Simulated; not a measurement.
# linear Zr chain: one chain at several levels of theory, part 2 of 2

How many channels does the linear Zr chain carry, and how sure is the answer?

DFT PBE, plane waves, PAW; relaxation of a chain's period (the session's first sound run).

So far, conductance of the lead as this run defines it (G₀): step 3 (bands of the perfect wire, level PBE, cutoff 420 eV) 4.97; step 5 (the perfect wire, level RPBE, cutoff 420 eV) 4.69; step 7 (bands of the perfect wire, level r2SCAN, cutoff 500 eV) 2.79; step 9 (the wire at its relaxed period, level PBEsol, cutoff 420 eV) 5.00.

### 11. Relaxing the period, cutoff 897.976 eV

This step: DFT PBE, plane waves, norm-conserving; relaxation of a chain's period.

The same functional on other atomic datasets tests how far the result hangs on the treatment of the cores. Against the first PBE run of this kind, the cutoff is 897.976 eV against 420.

input.yaml

```yaml
crystal:
  lattice:
    - [7.5, 0.0, 0.0]
    - [0.0, 7.5, 0.0]
    - [0.0, 0.0, 3.255]
  atoms:
    - { symbol: Zr, position: [0.5, 0.5, 0.0], spin: 1.0 }
magnetization:
  spin_polarized: true
kpoints:
  mp_grid: { grid: [1, 1, 25] }
scf:
  occupations: { method: fermi_dirac, width: 0.05 }
hamiltonian:
  xc: pbe
  pseudopotentials: { kind: nc }
relax:
  cell: { fix: [a, b, alpha, beta, gamma] }
  max_steps: 60
```

On the command line:

```sh
> dft run input.yaml --threads 4 --pin off --max-ram 8192MiB --backend cpu --events-out ev --progress --plain --runs-dir out
```

Run time: 1.7 min. Hardware: 4 threads of Arm Neoverse N1, shared host; peak memory 0.65 GiB; 3.2 min of CPU time.

The cell's length comes to 2.539 Å, +0.0 % against the first run, with an absolute moment of 0.56 μB a cell. That is -22 % against the start, more than a small adjustment.

### 12. The relaxed wire

This step: DFT PBE, plane waves, PAW; relaxation of a chain's period.

The same relaxation without spin shows what magnetism does to the bond.

input.yaml, the sections that differ from step 11:

```yaml
crystal:
  lattice:
    - [7.5, 0.0, 0.0]
    - [0.0, 7.5, 0.0]
    - [0.0, 0.0, 3.255]
  atoms:
    - { symbol: Zr, position: [0.5, 0.5, 0.0] }
hamiltonian:
  xc: pbe
# kpoints, scf, relax: as in step 11
# magnetization: removed
```

The job ended after 8.1 s (4 threads; peak memory 0.4 GiB).

The cell's length comes to 2.535 Å, -0.1 % against the first run, with spin left out. That is -22 % against the start, more than a small adjustment.

### 13. Comparing the runs

Times are for 4 threads of Arm Neoverse N1, shared host. The series side by side:

| no. | level | cell length along the wire (Å) | absolute moment (μB) | time | memory (GiB) |
| --- | --- | --- | --- | --- | --- |
| 1 | PBE | 2.539 | 0.5452 | 42 s | 0.44 |
| 2 | RPBE | 2.568 | 0.5014 | 44 s | 0.44 |
| 3 | r2SCAN | 2.963 | 3.104 | 42 s | 0.82 |
| 4 | PBEsol | 2.499 | 0.6037 | 61 s | 0.44 |
| 5 | PBE, NC files | 2.539 | 0.5587 | 1.7 min | 0.65 |
| 6 | PBE, no spin | 2.535 | 0 | 8.1 s | 0.40 |

### 14. Two-component spinors, moment axis along the chain

This step: DFT PBE, plane waves, fully relativistic PAW; channels of a perfect chain with spin-orbit coupling.

Spin-orbit coupling mixes the spins and splits bands that cross or touch without it, so it can open or close channels. Fully relativistic datasets take the place of the scalar ones. The window is narrow, since spinor matrices are twice as large.

input.yaml

```yaml
crystal:
  lattice:
    - [7.5, 0.0, 0.0]
    - [0.0, 7.5, 0.0]
    - [0.0, 0.0, 2.5385322133]
  atoms:
    - { symbol: Zr, position: [0.5, 0.5, 0.0], spin: 0.24, spin_axis: [0.0, 0.0, 1.0] }
kpoints:
  mp_grid: { grid: [1, 1, 32] }
  band_path: { path: ["Γ", Z], npoints: 60 }
scf:
  occupations: { method: fermi_dirac, width: 0.05 }
hamiltonian:
  xc: pbe
  pseudopotentials: { kind: paw_fr }
output:
  transmission:
    e_range: [-0.42, 0.42]
    de: 0.035
    kmesh: [1, 1]
    reduced_basis: false
    leads: [[0, 0]]
magnetization:
  noncollinear: true
  spin_orbit: true
```

Run time: 17 min. Hardware: 4 threads; peak memory 4.7 GiB.

Numbers from this step:

```
energy at zero smearing                                    : -4181.0265 eV
total moment                                               : 0.5178 μB
absolute moment                                            : 0.5181 μB
conductance of the lead as this run defines it             : 4.194 G₀
channels at the energy nearest the Fermi level, both spins : 8
```

The open channels of the lead, both spins by energy, zero at the Fermi level:

| energy (eV) | open channels of the lead, both spins |
| --- | --- |
| -0.420 | 8 |
| -0.385 | 8 |
| -0.350 | 8 |
| -0.315 | 8 |
| -0.280 | 9 |
| -0.245 | 9 |
| -0.210 | 9 |
| -0.175 | 9 |
| -0.140 | 9 |
| -0.105 | 7 |
| -0.070 | 7 |
| -0.035 | 6 |
| 0.000 | 8 |
| 0.035 | 10 |
| 0.070 | 10 |
| 0.105 | 10 |
| 0.140 | 10 |
| 0.175 | 11 |
| 0.210 | 11 |
| 0.245 | 12 |
| 0.280 | 12 |
| 0.315 | 12 |
| 0.350 | 12 |
| 0.385 | 12 |
| 0.420 | 12 |

The slowest values at each energy, most degenerate partners merged, listed up to 1.5 1/Å. Im kz of the slowest decaying states against energy, zero at the Fermi level:

| energy (eV) | decay 1 (Å⁻¹) | decay 2 (Å⁻¹) | decay 3 (Å⁻¹) | decay 4 (Å⁻¹) |
| --- | --- | --- | --- | --- |
| -0.420 | 0.221 | 0.369 | 0.454 | 0.490 |
| -0.385 | 0.188 | 0.351 | 0.440 | 0.477 |
| -0.350 | 0.149 | 0.331 | 0.426 | 0.464 |
| -0.280 | 0.288 | 0.395 | 0.436 | 0.848 |
| -0.245 | 0.264 | 0.379 | 0.421 | 0.842 |
| -0.210 | 0.237 | 0.362 | 0.406 | 0.836 |
| -0.175 | 0.207 | 0.344 | 0.390 | 0.829 |
| -0.140 | 0.171 | 0.325 | 0.373 | 0.823 |
| -0.070 | 0.00828 | 0.0425 | 0.283 | 0.336 |
| -0.035 | 0.00318 | 0.00738 | 0.259 | 0.317 |
| 0.000 | 0.00661 | 0.232 | 0.295 | 0.798 |
| 0.035 | 0.202 | 0.272 | 0.791 | 0.805 |
| 0.070 | 0.166 | 0.247 | 0.784 | 0.799 |
| 0.140 | 0.0347 | 0.186 | 0.771 | 0.786 |
| 0.175 | 0.146 | 0.764 | 0.779 | 0.808 |
| 0.210 | 0.0889 | 0.757 | 0.772 | 0.801 |
| 0.245 | 0.750 | 0.765 | 0.795 | 0.808 |
| 0.280 | 0.743 | 0.759 | 0.788 | 0.802 |
| 0.350 | 0.728 | 0.745 | 0.775 | 0.789 |
| 0.385 | 0.721 | 0.737 | 0.768 | 0.782 |
| 0.420 | 0.713 | 0.730 | 0.762 | 0.776 |

The electronic bands at the labelled points (eV, zero at the Fermi level):

| point | band 9 | band 10 | band 11 | band 12 | band 13 | band 14 | band 15 | band 16 |
| --- | --- | --- | --- | --- | --- | --- | --- | --- |
| Γ | -2.55 | -2.36 | -1.34 | -1.03 | -0.29 | -0.07 | 0.14 | 0.23 |
| halfway | -0.38 | -0.09 | 0.05 | 0.13 | 0.25 | 0.33 | 0.62 | 0.82 |
| Z | -1.77 | -1.73 | -1.57 | -1.53 | 1.85 | 2.03 | 2.29 | 2.43 |

At the computed energy nearest the Fermi level there are 8 spinor channels, and the thermal average gives 4.19 G₀. The run ends with an absolute moment of 0.52 μB a cell.

### 15. Two-component spinors, moment axis across the chain

The starting moment is set across the chain: where a moment survives, spin-orbit coupling makes energy and bands depend on its direction.

Edit input.yaml of step 14 so:

```diff
@@ -6,3 +6,3 @@
   atoms:
-    - { symbol: Zr, position: [0.5, 0.5, 0.0], spin: 0.24, spin_axis: [0.0, 0.0, 1.0] }
+    - { symbol: Zr, position: [0.5, 0.5, 0.0], spin: 0.24, spin_axis: [0.0, 1.0, 0.0] }
 kpoints:
```

Wall time 20 min (4 threads); peak memory 4.9 GiB; 61 min of CPU time.

This step gave:

| Property | Result |
| --- | --- |
| energy at zero smearing | -4181.0266 eV |
| total moment | 0.4937 μB |
| absolute moment | 0.4941 μB |
| conductance of the lead as this run defines it | 4.171 G₀ |

At the computed energy nearest the Fermi level there are 8 spinor channels, and the thermal average gives 4.17 G₀. The run ends with an absolute moment of 0.49 μB a cell.

### 16. A repeat with changed settings

This step: DFT PBE, plane waves, PAW; channels and complex bands of a perfect chain; changed: magnetization = {"spin_polarized": true, "initial_magnetization": 40}, scf.max_iter = 50.

The input of the run on the perfect lead (PBE) is made doubtful on purpose. The ELF is not written this time.

input.yaml

```yaml
crystal:
  lattice:
    - [7.5, 0.0, 0.0]
    - [0.0, 7.5, 0.0]
    - [0.0, 0.0, 2.5385322133]
  atoms:
    - { symbol: Zr, position: [0.5, 0.5, 0.0], spin: 0.24 }
magnetization:
  spin_polarized: true
  initial_magnetization: 40
kpoints:
  mp_grid: { grid: [1, 1, 32] }
  band_path: { path: ["Γ", Z], npoints: 60 }
scf:
  occupations: { method: fermi_dirac, width: 0.05 }
  max_iter: 50
hamiltonian:
  xc: pbe
output:
  transmission:
    e_range: [-2, 2]
    de: 0.035
    kmesh: [1, 1]
    reduced_basis: true
    leads: [[0, 0]]
  dos: { projected: true, e_range: [-6, 4] }
  write_potential: true
  write_density: true
  volumetric_format: npy
```

Wall time 0.04 s (4 threads); peak memory 0.034 GiB.

The program refused the input before any cycle.

The program's message: “Error: inconsistent input (crystal.atoms[].spin, magnetization.initial_magnetization): Σ_i spin_i = 0.240000 μB but magnetization.initial_magnetization = 40.000000 μB (|Δ| = 3.98e1 > 1e-4); adjust per …”

The change that led to it: magnetization.

### 17. A repeat with changed settings

This step: DFT PBE, plane waves, PAW; channels and complex bands of a perfect chain; changed: basis.ecutwfc = "30 meV", scf.max_iter = 100.

Edit input.yaml of step 16 so:

```diff
@@ -9,3 +9,2 @@
   spin_polarized: true
-  initial_magnetization: 40
 kpoints:
@@ -15,3 +14,3 @@
   occupations: { method: fermi_dirac, width: 0.05 }
-  max_iter: 50
+  max_iter: 100
 hamiltonian:
@@ -29 +28,3 @@
   volumetric_format: npy
+basis:
+  ecutwfc: "30 meV"
```

Run time: 0.08 s. Hardware: 4 threads; peak memory 0.073 GiB.

The program refused the input before any cycle.

The program's message: “Error: inconsistent input (basis.ecutwfc, kpoints): the smallest per-k basis holds n_pw = 0 plane waves (k-point 2, counted from 0 among those solved) but the deck needs at least 7 band(s) per channel …”

The change that led to it: basis.ecutwfc = "30 meV".

### 18. Results

| Quantity | Value |
| --- | --- |
| cell length, PBE | 2.539 Å |
| cell length, RPBE | 2.568 Å |
| cell length, r2SCAN | 2.963 Å |
| cell length, PBEsol | 2.499 Å |
| cell length, PBE, NC files | 2.539 Å |
| cell length, PBE, no spin | 2.535 Å |
| conductance, PBE | 4.97 G₀ |
| absolute moment, PBE | 0.505 μB |
| conductance, RPBE | 4.69 G₀ |
| absolute moment, RPBE | 0.491 μB |
| conductance, r2SCAN | 2.79 G₀ |
| absolute moment, r2SCAN | 3.04 μB |
| conductance, PBEsol | 5.00 G₀ |
| absolute moment, PBEsol | 0.635 μB |
| conductance, with spin-orbit coupling, moment along the chain | 4.19 G₀ |
| absolute moment, with spin-orbit coupling, moment along the chain | 0.518 μB |
| conductance, with spin-orbit coupling, moment across the chain | 4.17 G₀ |
| absolute moment, with spin-orbit coupling, moment across the chain | 0.494 μB |

**Reading.** Under PBE the cell's length is 2.54 Å, the absolute moment is 0.51 μB a cell, and it is a metal with 6 spin-up and 4 spin-down channels next to the Fermi level, 4.97 G₀ at 300 K (2.79 to 5.00 over the functionals). The cell's length spans 18.6 % over the functionals, shortest under PBEsol and longest under r2SCAN. A spread this wide means that the runs ended in unlike minima, not that one bond stretched. A perfect wire passes every open channel, so the conductance counts half a G₀ for each forward-moving state at the Fermi level, spin by spin; the value here is no such multiple, since a band edge lies within the thermal window. Spin-orbit coupling moves the conductance from 4.97 G₀ to 4.19 G₀. With spin-orbit coupling the conductance is 4.19 G₀ for the moment along the chain and 4.17 G₀ across it, and the two directions differ by under 1 meV a cell, too little to trust without a test of mesh and smearing. Spin polarisation changes the energy by -0.014 eV a cell and the cell's length by 0.1 %. Transport is coherent and elastic here: the atoms are frozen, so scattering by vibrations plays no part. No search over magnetic orders was made; another may lie lower. For the perfect chain only parallel moments were started; its antiparallel and spiral orders were not tested. Conductances of a perfect chain off the multiples of half a G0 come from band edges within the thermal window; the square box also splits pairs of bands that an isolated chain keeps degenerate, which moves such edges. The lead's cell of one atom keeps the chain straight and evenly spaced; a zigzag or dimerised form may lie lower.

[Logs are printed without paths, hosts, clocks, repeated set-up lines and the standing remarks that a program may print on its own settings, such as how far it seeks lower states.]

[Hosts, paths, dates, database ids (printed as entryN), source tags and the programs' standing remarks are cut or masked in the printed files.]
